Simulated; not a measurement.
# TiS2 monolayer (1T) under biaxial strain in the plane of the sheet, part 2 of 2

Wanted: the shifts of the zone-centre modes of TiS2 monolayer (1T) with strain.

DFT LDA, scalar-relativistic, plane waves, PAW; PAW set soft_1.

So far, highest optical mode at the zone centre (no LO-TO term) (cm⁻¹): step 4 (modes at rest) 389; step 6 (occupations fixed, strain 5 %) 344.

## (7) A member of the series: biaxial strain of -3 % in the plane of the sheet

The cell takes a biaxial strain of -3 % in the plane of the sheet. The cell is held, and the atoms relax in it.

input.yaml

```yaml
crystal:
  lattice:
    - [3.2204966814, 0.0, 0.0]
    - [-1.6102483407, 2.7890319389, 0.0]
    - [0.0, 0.0, 29.504]
  atoms:
    - { symbol: Ti, position: [0.0, 0.0, 0.3389370933] }
    - { symbol: S, position: [0.3333333333, 0.6666666667, 0.3879406322] }
    - { symbol: S, position: [0.6666666667, 0.3333333333, 0.2899335544] }
  periodic: [true, true, false]
kpoints:
  mp_grid: { grid: [15, 15, 1] }
hamiltonian:
  xc: lda
  pseudopotentials: { kind: paw, paw: { folder: soft_1 }, xc_functional: pbe }
scf:
  occupations: { method: methfessel_paxton, width: 0.2 }
output:
  forces: true
  stress: true
  eigenvalues: true
relax:
  adjacent_minimum: "off"
  f_tol: 0.001
  max_steps: 60
```

The run is started by

```console
$ dft run input.yaml --threads 4 --pin off --max-ram 16384MiB --backend cpu --events-out ev --progress --plain --runs-dir out
```

Elapsed: 8.2 s, on 4 threads of Arm Neoverse V1, shared host; peak memory 0.54 GiB.

Step by step:

| step | energy less that of the first step (eV) | largest force component (eV/Å) |
| --- | --- | --- |
| 1 | 0.0000 | 0.2155 |
| 2 | -0.0033 | 0.0028 |
| 3 | -0.0033 | 0.0029 |
| 4 | -0.0033 | 0.0000 |

The run keeps the 12 symmetry operations that it works with, so distortions that break them were not tested.

The atoms that moved most (Å):

| atom | dx | dy | dz | length |
| --- | --- | --- | --- | --- |
| S3 | 0.000 | 0.000 | -0.015 | 0.015 |
| S2 | 0.000 | 0.000 | 0.015 | 0.015 |

Final coordinates:

```cif
data_structure
_symmetry_space_group_name_H-M 'P 1'
_symmetry_Int_Tables_number 1
_cell_length_a 3.2205
_cell_length_b 3.2205
_cell_length_c 29.5040
_cell_angle_alpha 90.000
_cell_angle_beta 90.000
_cell_angle_gamma 120.000
_cell_volume 265.01
loop_
_atom_site_label
_atom_site_type_symbol
_atom_site_fract_x
_atom_site_fract_y
_atom_site_fract_z
_atom_site_occupancy
Ti1 Ti 0.00000 0.00000 0.33894 1
S2 S 0.33333 0.66667 0.38846 1
S3 S 0.66667 0.33333 0.28941 1
```

Numbers from this step:

```
gap on the k-mesh : 0 eV
area per atom     : 2.994 Å²
```

The largest force component left is 0.024 meV/Å.

## (8) Zone-centre modes of the member: biaxial strain of -3 % in the plane of the sheet

The zone-centre modes follow for biaxial strain of -3 % in the plane of the sheet.

input.yaml, the sections that differ from step 7:

```yaml
crystal:
  lattice:
    - [3.2204966814, 0.0, 0.0]
    - [-1.6102483407, 2.7890319389, 0.0]
    - [0.0, 0.0, 29.504]
  atoms:
    - { symbol: Ti, position: [0.0, 0.0, 0.3389370933] }
    - { symbol: S, position: [0.3333333333, 0.6666666667, 0.3884595257] }
    - { symbol: S, position: [0.6666666667, 0.3333333333, 0.2894146609] }
  periodic: [true, true, false]
output:
  eigenvalues: true
phonons:
  method: dfpt
# kpoints, hamiltonian, scf: as in step 7
# relax: removed
```

Elapsed: 65 s, on 4 threads; peak memory 1.2 GiB; 4.1 min of CPU time.

This step gave:

| Quantity | Value |
| --- | --- |
| sum-rule residual before enforcement | 3.57e-5 eV/Å² |
| highest optical mode at the zone centre (no LO-TO term) | 410.9 cm⁻¹ |
| lowest optical zone-centre mode | 178.7 cm⁻¹ |

Patterns of degenerate modes are one choice out of their space. Modes at Γ, with each element's share of the kinetic energy:

| mode | frequency (cm⁻¹) | symmetry | Ti % | S % |
| --- | --- | --- | --- | --- |
| 1 | 0.0 | acoustic | 43 | 57 |
| 2 | 0.0 | acoustic | 43 | 57 |
| 3 | 0.0 | acoustic | 43 | 57 |
| 4 | 178.7 | Eu | 57 | 43 |
| 5 | 178.7 | Eu | 57 | 43 |
| 6 | 244.0 | Eg | 0 | 100 |
| 7 | 244.0 | Eg | 0 | 100 |
| 8 | 343.8 | A1g | 0 | 100 |
| 9 | 410.9 | A2u | 57 | 43 |

Displacements in mode 4 (178.7 cm⁻¹), the largest set to 1:
```
Ti1  0.00  1.00  0.00
S2   0.00 -0.75  0.00
S3   0.00 -0.75  0.00
```

Displacements in mode 8 (343.8 cm⁻¹), the largest set to 1:
```
Ti1  0.00  0.00  0.00
S2   0.00  0.00  1.00
S3   0.00  0.00 -1.00
```

The lowest optical mode is real, 179 cm⁻¹, and the highest lies at 410.9 cm⁻¹.

Between step 4 and this run (strain -3 %) the value for the highest optical mode at the zone centre (no LO-TO term) moves from 389 cm⁻¹ to 411 cm⁻¹ (+6 %).

## (9) All members side by side

The members are set side by side, also those not shown above.

Energies are extrapolated to zero smearing, and E0 is that at rest; the cell is clamped and the atoms are relaxed. State of the crystal along the series:

| strain (%) | E - E0 (meV/atom) | gap on mesh (eV) |
| --- | --- | --- |
| -3 | 17.64 | 0 |
| -2 | 7.879 | 0 |
| -1 | 2.048 | 0 |
| 0 | 0 | 0 |
| 1 | 1.844 | 0 |
| 2 | 7.57 | 0 |
| 3 | 16.77 | 0.1021 |
| 4 | 29.19 | 0.2071 |
| 5 | 44.74 | 0.3077 |

Optical modes are counted from below at rest and tracked from member to member by their patterns, and modes that stay within 0.3 cm⁻¹ of each other stand once; labels, where given, are those at rest; the cell is clamped and the atoms are relaxed. Optical modes along the series:

| strain (%) | optical mode 1 Eu (cm⁻¹) | optical mode 2 Eg (cm⁻¹) | optical mode 3 A1g (cm⁻¹) | optical mode 4 A2u (cm⁻¹) |
| --- | --- | --- | --- | --- |
| -3 | 178.7 | 244 | 343.8 | 410.9 |
| -2 | 168.9 | 244.9 | 338.7 | 404.2 |
| -1 | 172.1 | 245.8 | 334.9 | 397.1 |
| 0 | 179 | 246.4 | 333.2 | 389.2 |
| 1 | 178.7 | 246.3 | 331.7 | 380.6 |
| 2 | 161.5 | 245.7 | 326.9 | 371.8 |
| 3 | 135 | 245.3 | 321.8 | 362.9 |
| 4 | 112.9 | 244.8 | 317.7 | 353.8 |
| 5 | 100.5 | 245.5 | 313 | 343.9 |

Value and slope at zero strain of a cubic (a lower polynomial where under five rows exist) through the rows within 2 % of rest. Slopes at rest:

```csv
mode,frequency (cm⁻¹),shift per percent of strain (cm⁻¹)
optical mode 1 Eu,178.9,5.01
optical mode 2 Eg,246.3,0.28
optical mode 3 A1g,333.3,-1.22
optical mode 4 A2u,389.2,-8.26
```

## (10) What came out

| Item | Value |
| --- | --- |
| members | 9 |
| highest optical mode at the zone centre (no LO-TO term), at rest | 389.2 cm⁻¹ |
| optical mode 1 Eu, shift per percent | 5.01 cm⁻¹ |
| optical mode 2 Eg, shift per percent | 0.28 cm⁻¹ |
| optical mode 3 A1g, shift per percent | -1.22 cm⁻¹ |
| optical mode 4 A2u, shift per percent | -8.26 cm⁻¹ |

In words: Within 2 % of rest optical mode 1 Eu, optical mode 2 Eg and optical mode 3 A1g bend away from a straight line, so a single slope holds only near rest. The fastest shift in the table of slopes is -8.3 cm⁻¹ for each percent (optical mode 4 A2u). The gap on the mesh falls to 0.00 eV within the series. These are harmonic frequencies at zero temperature: anharmonic shifts, linewidths and thermal expansion are left out. With no gap, or one that is small against the smearing, the frequencies hang on the k mesh and the smearing, most of all near Kohn anomalies. A semilocal functional can close a gap that the real compound would have, so the metallic treatment may be an artefact of the level. The starting cell was built on a prototype and not taken from a measurement. The PAW files were made for PBE; the program adapts parts of them to the functional of the run, but their partial waves stay those of PBE, an approximation that was not tested in this session. Only the zone centre was solved, so an instability at another wavevector cannot show here.

[Logs are printed without paths, hosts, clocks, repeated set-up lines and the standing remarks that a program may print on its own settings, such as how far it seeks lower states.]

[Hosts, paths, dates, database ids (printed as entryN), source tags and the programs' standing remarks are cut or masked in the printed files.]
